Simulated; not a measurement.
## MgAs2 (built on the sites of a database entry of SrN2): following an unstable mode

Which phase does MgAs2 (built on the sites of a database entry of SrN2) fall into along its unstable mode, and how much energy does it gain?

Program: an electronic-structure code. Level of theory: DFT PBE+D3(BJ), scalar-relativistic, plane waves, PAW. Results are calculated unless marked as measured.

The structure was built from a prototype and need not be the compound's stable phase.

## 1. Set-up

The structure is tetragonal, space group I4/mmm (No. 139). The conventional cell has a = 3.625 Å, b = 3.625 Å, c = 8.603 Å, α = 90.00°, β = 90.00°, γ = 90.00°. Nearest to Mg lie 10 As at 2.85 to 3.04 Å. Nearest to As lie 1 As at 2.51 Å and 5 Mg at 2.85 to 3.04 Å. Farther neighbours are not listed.

## 2. Response at finite wavevector

The cell comes from relaxations at this level that are not shown. Stability and thermal properties need the whole zone. Linear response on a 4×4×4 q mesh gives force constants as far as a supercell of that size would.

Input file input.yaml:

```yaml
crystal:
  lattice:
    - [-1.8124776068, 1.8124776068, 4.3016932917]
    - [1.8124776068, -1.8124776068, 4.3016932917]
    - [1.8124776068, 1.8124776068, -4.3016932917]
  atoms:
    - { symbol: Mg, position: [0.0, 0.0, 0.0] }
    - { symbol: As, position: [0.3539007466, 0.3539007466, 0.0] }
    - { symbol: As, position: [0.6460992534, 0.6460992534, 0.0] }
kpoints:
  mp_grid: { grid: [16, 16, 16] }
hamiltonian:
  xc: pbe
  dispersion: d3bj
scf:
  occupations: { method: methfessel_paxton, width: 0.2 }
output:
  eigenvalues: true
phonons:
  method: dfpt
  qmesh: [4, 4, 4]
  temperatures: { t_max: 1000, t_step: 50 }
  qpath:
    path:
      - [[0.0, 0.0, 0.0], [0.0, 0.0, 0.5], [0.25, 0.25, 0.25], [0.0, 0.5, 0.0], [0.0, 0.0, 0.0], [0.5, 0.5, -0.5], [0.29438195, 0.70561805, -0.29438195]]
      - [[-0.29438195, 0.29438195, 0.29438195], [0.0, 0.0, 0.0]]
      - [[0.0, 0.0, 0.5], [-0.08876391, 0.08876391, 0.5]]
      - [[0.5, 0.5, -0.08876391], [0.5, 0.5, -0.5]]
    npoints: 10
```

The run is started by

```
> dft run input.yaml --threads 8 --pin off --max-ram 14336MiB --backend cpu --events-out ev --progress --plain --runs-dir out
```

Numbers of over 12 decimals in the logs are rounded to 6 here.

The log of the run:

```text
Warning: phonons: the dynamical matrix that this run interpolates holds no multipole term above the dipole-dipole one, and a site of this crystal is no centre of inversion, so its interpolated transverse optical and acoustic branches and sound speeds can stay off near Gamma, and the density of states and the thermodynamics with them. What a run solves at a wave vector of phonons.qpoints, Gamma apart, where the deck admits one, is free of this, and under fd what a larger phonons.supercell samples
Engine: dft, x86_64-unknown-linux-gnu
Pseudopotentials: kind: paw
Pseudopotential: Mg, paw, valence charge 10, recommended cutoff 420 eV (normal), Mg.paw
Pseudopotential: As, paw, valence charge 15, recommended cutoff 420 eV (normal), As.paw
Functional definition: PBE
  parameter kappa = 0.804
  parameter beta = 0.066725
  exchange = pbe_x(kappa = kappa, mu = beta*pi^2/3)
  correlation = pbe_c(beta = beta)
Crystal: 3 atoms, lattice volume = 56.526 Å³
Basis set: ecut = 420 eV, 1075 PW (Γ), exchange–correlation on 72×72×72 points (8 copies of the dense FFT grid, shifted against one another)
Bands: 24, of which v1, the nominal top of the filled ones, is band 20 counted from 1 (19 counted from 0)
Symmetry: 16 space group operations
k-points: 349 of 4096
Non-local potential: Mg, projectors of the file, l = 0: 3, l = 1: 2, l = 2: 1
Non-local potential: As, projectors of the file, l = 0: 2, l = 1: 2, l = 2: 3, l = 3: 1
PAW form: soft (Blöchl's): semilocal exchange-correlation on the pseudo side does not see the compensation charge
PAW one-centre angular grid: Mg, 110 points (default); XC on 64 Gauss nodes
PAW one-centre angular grid: As, 590 points (default); XC on 64 Gauss nodes
Initial density: superposition of atomic densities (neutral atoms: chi_scale 0, normalization atom), corrected by the library's trained network
Initial wavefunctions: pseudopotential atomic-orbital guess
Functional: x = pbe(κ = 0.804, μ = 0.219515), c = pbe(β = 0.066725)
SCF iter   1: F=—  HF=-11637.426722 eV  |F-HF|=—  |Δ(HF+E_count)|=         —  Δρ=1.96e-3  dr2=2.36e-3  ethr=1.77e-3  ⟨swp⟩=5.1  Hψ=33516  notcnv=0
preconditioner: auto → Kerker (q_TF=auto, 2.575 Å⁻¹)  [metal: Δε(μ)=0.011 eV  Ē_g=8.823 eV  σ=0.200 eV  W_gap=0.05  n_scr=14 (ndim 8)  ℏωp=17.1 eV  f_vac=0.000  D(μ)=1.31/eV (n_scr^D=10)]
SCF iter   2: F=—  HF=-11637.426244 eV  |F-HF|=—  |Δ(HF+E_count)|=   4.78e-4  S|Δr|=    0.00e0  Δρ=1.24e-3  dr2=1.06e-3  ethr=5.90e-6  ⟨swp⟩=2.0  Hψ=16226  notcnv=0
SCF iter   3: F=—  HF=-11637.426105 eV  |F-HF|=—  |Δ(HF+E_count)|=   1.39e-4  S|Δr|=    0.00e0  Δρ=3.41e-4  dr2=3.06e-5  ethr=2.64e-6  ⟨swp⟩=2.0  Hψ=15000  notcnv=0
SCF iter   4: F=—  HF=-11637.426073 eV  |F-HF|=—  |Δ(HF+E_count)|=   3.16e-5  S|Δr|=    0.00e0  Δρ=1.51e-4  dr2=7.37e-6  ethr=7.65e-8  ⟨swp⟩=2.0  Hψ=14820  notcnv=0
SCF iter   5: F=—  HF=-11637.426072 eV  |F-HF|=—  |Δ(HF+E_count)|=   1.45e-6  S|Δr|=    0.00e0  Δρ=4.96e-5  dr2=1.01e-6  ethr=1.84e-8  ⟨swp⟩=2.0  Hψ=15214  notcnv=0
SCF iter   6: F=—  HF=-11637.426071 eV  |F-HF|=—  |Δ(HF+E_count)|=   6.16e-7  S|Δr|=    0.00e0  Δρ=3.10e-5  dr2=3.92e-7  ethr=2.53e-9  ⟨swp⟩=2.0  Hψ=15233  notcnv=0
SCF iter   7: F=—  HF=-11637.426071 eV  |F-HF|=—  |Δ(HF+E_count)|=   2.48e-7  S|Δr|=    0.00e0  Δρ=7.28e-6  dr2=2.96e-8  ethr=9.81e-10  ⟨swp⟩=2.0  Hψ=15344  notcnv=0
SCF iter   8: F=—  HF=-11637.426071 eV  |F-HF|=—  |Δ(HF+E_count)|=   6.20e-9  S|Δr|=    0.00e0  Δρ=1.55e-6  dr2=1.76e-9  ethr=7.40e-11  ⟨swp⟩=2.0  Hψ=15337  notcnv=0
SCF iter   9: F=—  HF=-11637.426071 eV  |F-HF|=—  |Δ(HF+E_count)|=  8.73e-11  S|Δr|=    0.00e0  Δρ=3.82e-7  dr2=7.68e-11  ethr=4.40e-12  ⟨swp⟩=2.9  Hψ=15488  notcnv=0
SCF iter  10: F=-11637.426071 eV  HF=-11637.426071 eV  |F-HF|=1.82e-12  |Δ(HF+E_count)|=  7.28e-12  S|Δr|=    0.00e0  Δρ=7.42e-8  dr2=3.13e-12  ethr=1.00e-12  ⟨swp⟩=5.8  Hψ=39716  notcnv=0
SCF 1 converged in 10 iterations: F = -11637.426071 eV  dr2 = 3.13e-12
  greatest PAW one-centre occupation: 1.000 electrons in one spin orbital (limit 2), on the Mg atom at site 0 (counted from 0), in its partial waves of l = 0
Initial density: read from a saved state, or passed on in memory by an earlier SCF of this step, an earlier step, the calling program or the single point that the run made first
iter 1 solved again at ethr=2.68e-8 eV; its pass at ethr=3.10e-3 eV (dr2=1.07e-5 eV) is discarded
SCF iter   1: F=—  HF=-11637.426071 eV  |F-HF|=—  |Δ(HF+E_count)|=         —  Δρ=3.30e-7  dr2=2.83e-11  ethr=2.68e-8  ⟨swp⟩=3.2  Hψ=58930  notcnv=0
eigensolver tolerance schedule: the retry pair's looser diagonalisation over-reported the residual by 378672.43 of it (diagonalisation noise at an unbounded share of the residual, at the tolerance the schedule requests for it); recorded, not acted on — ethr = c·dr2/N_el stays at c = 1.0e-1
preconditioner: auto → Kerker (q_TF=auto, 2.575 Å⁻¹)  [metal: Δε(μ)=0.011 eV  Ē_g=8.824 eV  σ=0.200 eV  W_gap=0.04  n_scr=14 (ndim 8)  ℏωp=17.1 eV  f_vac=0.000  D(μ)=1.31/eV (n_scr^D=10)]
SCF iter   2: F=—  HF=-11637.426071 eV  |F-HF|=—  |Δ(HF+E_count)|=   1.08e-7  S|Δr|=    0.00e0  Δρ=2.09e-7  dr2=7.76e-12  ethr=1.00e-12  ⟨swp⟩=3.3  Hψ=41091  notcnv=0
SCF iter   3: F=-11637.426071 eV  HF=-11637.426071 eV  |F-HF|=9.09e-12  |Δ(HF+E_count)|=  1.82e-12  S|Δr|=    0.00e0  Δρ=1.32e-7  dr2=3.55e-12  ethr=1.00e-12  ⟨swp⟩=2.0  Hψ=16673  notcnv=0
SCF 2 converged in 3 iterations: F = -11637.426071 eV  dr2 = 3.55e-12
phonons: the bands overlap, so this run is a metal and interpolates without the dipole-dipole term. If the crystal is really an insulator or semiconductor, its LO-TO splitting is missing
NSCF: frozen V_eff on 349 k-points
NSCF: frozen V_eff on 621 k-points
DFPT response loops at q = (0, 0, 0) (fractional): preconditioner auto → Kerker (q_TF=auto, 2.575 Å⁻¹) (partly filled bands, converged f_vac=0.000); β = 1.00, the filter's whole step (`scf.mixing.beta` (0.50) is not read by the response loops under this deck's `scf.mixing.preconditioner`; to damp them name `kerker` or `kerker_dos`, under which they read `scf.mixing.beta`, and type it under 1.00, their step now; both keys bind the ground state too); Broyden in place of MSR1
NSCF: frozen V_eff on 4352 k-points
DFPT response loops at q = (0, 0, 0.25) (fractional): mixed as the last ones told, above
NSCF: frozen V_eff on 2196 k-points
DFPT response loops at q = (0, 0, -0.5) (fractional): mixed as the last ones told, above
NSCF: frozen V_eff on 4352 k-points
DFPT response loops at q = (0, 0.25, 0) (fractional): mixed as the last ones told, above
NSCF: frozen V_eff on 8192 k-points
DFPT response loops at q = (0, 0.25, 0.25) (fractional): mixed as the last ones told, above
phonons.qmesh, q = [0.0000, 0.2500, 0.2500]: its response loops start from zero, take more passes and end by a threshold: the memory limit or budget leaves too little room for the subspace of the ground state's own states beside the solves, or none could be made (phonons.method)
NSCF: frozen V_eff on 2196 k-points
DFPT response loops at q = (0, -0.5, 0) (fractional): mixed as the last ones told, above
NSCF: frozen V_eff on 8192 k-points
DFPT response loops at q = (0, -0.5, 0.25) (fractional): mixed as the last ones told, above
phonons.qmesh, q = [0.0000, -0.5000, 0.2500]: its response loops start from zero, take more passes and end by a threshold: the memory limit or budget leaves too little room for the subspace of the ground state's own states beside the solves, or none could be made (phonons.method)
NSCF: frozen V_eff on 2096 k-points
DFPT response loops at q = (0.25, 0.25, 0.25) (fractional): mixed as the last ones told, above
NSCF: frozen V_eff on 2320 k-points
DFPT response loops at q = (0.25, 0.25, -0.25) (fractional): mixed as the last ones told, above
NSCF: frozen V_eff on 4352 k-points
DFPT response loops at q = (0.25, -0.5, -0.5) (fractional): mixed as the last ones told, above
NSCF: frozen V_eff on 2320 k-points
DFPT response loops at q = (0.25, -0.25, 0.25) (fractional): mixed as the last ones told, above
NSCF: frozen V_eff on 4352 k-points
DFPT response loops at q = (0.25, -0.25, -0.5) (fractional): mixed as the last ones told, above
NSCF: frozen V_eff on 1242 k-points
DFPT response loops at q = (-0.5, -0.5, -0.5) (fractional): mixed as the last ones told, above
SCF converged after 10 iterations
Stability not checked: this state was not tested for a lower state beside it, because cold or Methfessel-Paxton smearing, or corrected tetrahedra, fill the levels in a way that the test cannot read (fill_not_monotonic; see scf.lower_state_search)
Free energy (F): -11637.426071 eV
Harris-Foulkes:  -11637.426071 eV  (|F-HF|=1.82e-12)
Internal energy: -11637.425892 eV  (E = F + TS)
E sigma→0 (E₀):  -11637.426026 eV
Entropy (-TS):   -0.000179 eV (-0.060 meV/atom)
Fermi energy:    10.625405 eV
--- Per-component energies (eV) ---
  E_band       = -763.911155
  E_kinetic    = 283.001050
  E_local      = -4590.458203  (includes V_loc(G=0)·N_el)
  E_nonlocal   = -1246.447637
  E_hartree    = 2274.784617
  E_xc         = -188.678413
  E_vxc        = -197.534493  (∫ρ·V_xc dr)
  E_paw        = -3961.527332  (= ΣΔE_a)
  E_vpaw       = 437.958905  (= ΣTr[D̂ρ^β])
  E_aug_tail   = 0.000010  (compensation charges beyond the density's cutoff)
  E_ewald      = -4206.819981
  E_disp       = -1.280002  (pairwise vdW)
  E_smearing   = -0.000179  (= −TS)
  E_closure    = -0.000000  (closes the sum)
  Σ components = -11637.426071   (vs F -11637.426071, Δ=0.00e0)
--- Band table (eV; the first three rows and the last of 349) ---
  k-point 0: bands = [... 16 lower, 5.6854, 10.0794, 10.0794, 10.4882, 10.4882, 11.1309, 13.0788, 15.1715]
  k-point 1: bands = [... 16 lower, 5.7194, 9.5895, 9.8489, 10.0385, 10.2320, 11.8351, 13.6678, 15.5573]
  k-point 2: bands = [... 16 lower, 5.8002, 9.0350, 9.2580, 9.2982, 9.6484, 13.0068, 14.7824, 16.5135]
  k-point 348: bands = [... 16 lower, 8.4867, 8.4867, 8.6179, 13.1804, 13.6591, 13.6844, 13.6844, 13.6991]
--- Phonons (Γ-DFPT): 4 representative perturbations + reference (Σ response iterations 12) ---
  ASR residual: 1.981e-5 → 0.000e0 eV/Å²; symmetrization residual: 6.315e-7 eV/Å²
  pairwise dispersion correction: d3bj (s6 = 1.0, s8 = 0.7875, a1 = 0.4289, a2_bohr = 4.4407), with the weights of each atom's references fixed at the reference crystal's, and the forces and stress that the weights' published response gives there kept as a pressure on the atom's counted neighbours (hamiltonian.dispersion)
  ASR residual per site (eV/Å²): 1.63e-5 1.98e-5 1.98e-5
  Γ frequencies (cm⁻¹): 0.00 0.00 0.00 90.24 90.24 150.28 175.32 221.85 221.85
--- Phonons (arbitrary-q DFPT): 13 irreducible q on the 4×4×4 mesh ---
  q = [0.0000, 0.0000, 0.0000] (star 1, of the zone-centre solve; hermiticity 3.34e-7, symmetrization 5.81e-13): -0.00 0.00 0.00 90.24 90.24 150.28 175.32 221.85 221.85
  q = [0.0000, 0.0000, 0.2500] (star 4, 4 solved perturbations in 6672 linear systems a pass and spin channel, the states on 2176 of 4096 k-point pairs; hermiticity 2.31e-7, symmetrization 2.74e-12): -20.68 39.66 42.98 66.22 98.31 156.30 184.88 229.94 231.63
  q = [0.0000, 0.0000, -0.5000] (star 2, 4 solved perturbations in 3438 linear systems a pass and spin channel, the states on 1098 of 4096 k-point pairs; hermiticity 1.08e-7, symmetrization 5.90e-13): -66.31 39.87 48.34 89.09 92.91 172.80 179.95 235.45 240.71
  q = [0.0000, 0.2500, 0.0000] (star 8, 6 solved perturbations on 2176 of 4096 k-point pairs; hermiticity 6.65e-7, symmetrization 1.07e-12): 28.76 52.87 54.87 77.49 83.53 147.99 184.82 207.82 229.79
  q = [0.0000, 0.2500, 0.2500] (star 16, 6 solved perturbations on 4096 of 4096 k-point pairs: no pair is spared here; hermiticity 1.57e-6, symmetrization 4.31e-13): -9.95 51.28 60.87 72.73 86.28 157.95 183.76 220.07 242.14
  q = [0.0000, -0.5000, 0.0000] (star 4, 6 solved perturbations on 1098 of 4096 k-point pairs; hermiticity 2.01e-7, symmetrization 8.38e-13): 48.65 52.55 72.84 74.01 107.58 122.91 192.16 197.39 243.01
  q = [0.0000, -0.5000, 0.2500] (star 8, 4 solved perturbations in 12544 linear systems a pass and spin channel, the states on 4096 of 4096 k-point pairs; hermiticity 6.64e-7, symmetrization 9.97e-13): -41.16 47.42 59.60 81.51 93.06 136.29 182.05 226.95 231.21
  q = [0.2500, 0.2500, 0.2500] (star 2, 4 solved perturbations in 3274 linear systems a pass and spin channel, the states on 1048 of 4096 k-point pairs; hermiticity 3.36e-7, symmetrization 9.39e-13): 33.18 33.18 37.55 89.23 89.23 138.97 189.82 237.86 237.86
  q = [0.2500, 0.2500, -0.2500] (star 2, 4 solved perturbations in 3616 linear systems a pass and spin channel, the states on 1160 of 4096 k-point pairs; hermiticity 5.37e-7, symmetrization 9.40e-13): -15.69 16.70 16.70 79.45 79.45 140.80 194.58 220.82 220.82
  q = [0.2500, -0.5000, -0.5000] (star 8, 6 solved perturbations on 2176 of 4096 k-point pairs; hermiticity 4.64e-7, symmetrization 1.03e-12): -16.29 40.57 46.94 75.99 77.79 144.72 185.02 210.93 245.27
  q = [0.2500, -0.2500, 0.2500] (star 4, 6 solved perturbations on 1160 of 4096 k-point pairs; hermiticity 4.33e-7, symmetrization 1.00e-12): -17.41 36.92 67.46 73.98 105.10 134.06 192.77 197.23 245.30
  q = [0.2500, -0.2500, -0.5000] (star 4, 4 solved perturbations in 6672 linear systems a pass and spin channel, the states on 2176 of 4096 k-point pairs; hermiticity 1.58e-7, symmetrization 8.13e-13): -29.04 57.58 62.24 86.05 86.67 148.45 184.41 230.05 231.23
  q = [-0.5000, -0.5000, -0.5000] (star 1, 4 solved perturbations in 1940 linear systems a pass and spin channel, the states on 621 of 4096 k-point pairs; hermiticity 1.92e-7, symmetrization 9.69e-13): 21.49 21.49 63.54 82.24 82.24 172.43 189.08 218.56 218.56
  sum rule: each row above includes the acoustic sum rule's correction from the zone centre's row sums; it moved no ω² by more than (0.43 cm⁻¹)²
  mesh force constants: q→R imaginary residual 1.83e-18; ASR residual 1.981e-5 → 0.000e0 eV/Å²; symmetrization residual 8.882e-16 eV/Å²
  interpolated dispersion: 94 rows × 9 modes
  density of states and harmonic sums: on the 20×20×24 q-mesh, interpolated from the force constants of a 4×4×4 supercell (no non-analytic term)
  largest difference from the sums on the solved wave vectors: F 8.22e-2 eV, S 1.03e-4 and C_V 2.11e-5 eV/K
  zero-point energy: 0.066042 eV/cell   skipped modes (ω ≤ 0): 1293, of them read as no rigid motion or as one in doubt: 1290 (5.515e-1 modes/cell left out, lowest -66.31 cm⁻¹)   left out of the sums: 6.13e-2 of the cell's modes: C_V's classical limit lies that fraction below 3 k_B per atom; for a crystal, a wire or a layer, F and S can be off by more, and a phonons.interpolated_qmesh denser along its periods is the remedy for the sampling
```

It took 33 min on 8 threads of AMD EPYC 9R14 (Zen 4), shared host; peak memory 10 GiB; 4.1 h of CPU time.

Numbers from this step:

| Quantity | Value |
| --- | --- |
| volume per atom | 18.84 Å³ |
| gap on the k-mesh | 0 eV |
| sum-rule residual before enforcement | 1.98e-5 eV/Å² |
| lowest frequency on the path | -66.31 cm⁻¹ |
| point group | 4/mmm |
| highest frequency on the path or at a solved wavevector | 252.2 cm⁻¹ |
| highest optical mode at the zone centre (no LO-TO term) | 221.8 cm⁻¹ |
| lowest optical zone-centre mode | 90.24 cm⁻¹ |
| lowest mode on the q mesh (acoustic modes at Γ apart) | -66.31 cm⁻¹ |

Frequencies (cm⁻¹) solved at each irreducible wavevector; negative means imaginary. Frequencies by wavevector, by row:

```
q in reciprocal lattice units  star  mode 1  mode 2  mode 3  mode 4  mode 5  mode 6  mode 7  mode 8  mode 9
                        0 0 0     1       0       0       0    90.2    90.2   150.3   175.3   221.8   221.8
                     0 0 0.25     4   -20.7    39.7      43    66.2    98.3   156.3   184.9   229.9   231.6
                     0 0 -0.5     2   -66.3    39.9    48.3    89.1    92.9   172.8   179.9   235.4   240.7
                     0 0.25 0     8    28.8    52.9    54.9    77.5    83.5     148   184.8   207.8   229.8
                  0 0.25 0.25    16    -9.9    51.3    60.9    72.7    86.3   157.9   183.8   220.1   242.1
                     0 -0.5 0     4    48.6    52.5    72.8      74   107.6   122.9   192.2   197.4     243
                  0 -0.5 0.25     8   -41.2    47.4    59.6    81.5    93.1   136.3   182.1   226.9   231.2
               0.25 0.25 0.25     2    33.2    33.2    37.5    89.2    89.2     139   189.8   237.9   237.9
              0.25 0.25 -0.25     2   -15.7    16.7    16.7    79.5    79.5   140.8   194.6   220.8   220.8
               0.25 -0.5 -0.5     8   -16.3    40.6    46.9      76    77.8   144.7     185   210.9   245.3
              0.25 -0.25 0.25     4   -17.4    36.9    67.5      74   105.1   134.1   192.8   197.2   245.3
              0.25 -0.25 -0.5     4     -29    57.6    62.2      86    86.7   148.4   184.4   230.1   231.2
               -0.5 -0.5 -0.5     1    21.5    21.5    63.5    82.2    82.2   172.4   189.1   218.6   218.6
```

[end of part 1 of 3]

[Logs are printed without paths, hosts, clocks, repeated set-up lines and the standing remarks that a program may print on its own settings, such as how far it seeks lower states.]

[Hosts, paths, dates, database ids (printed as entryN), source tags and the programs' standing remarks are cut or masked in the printed files.]
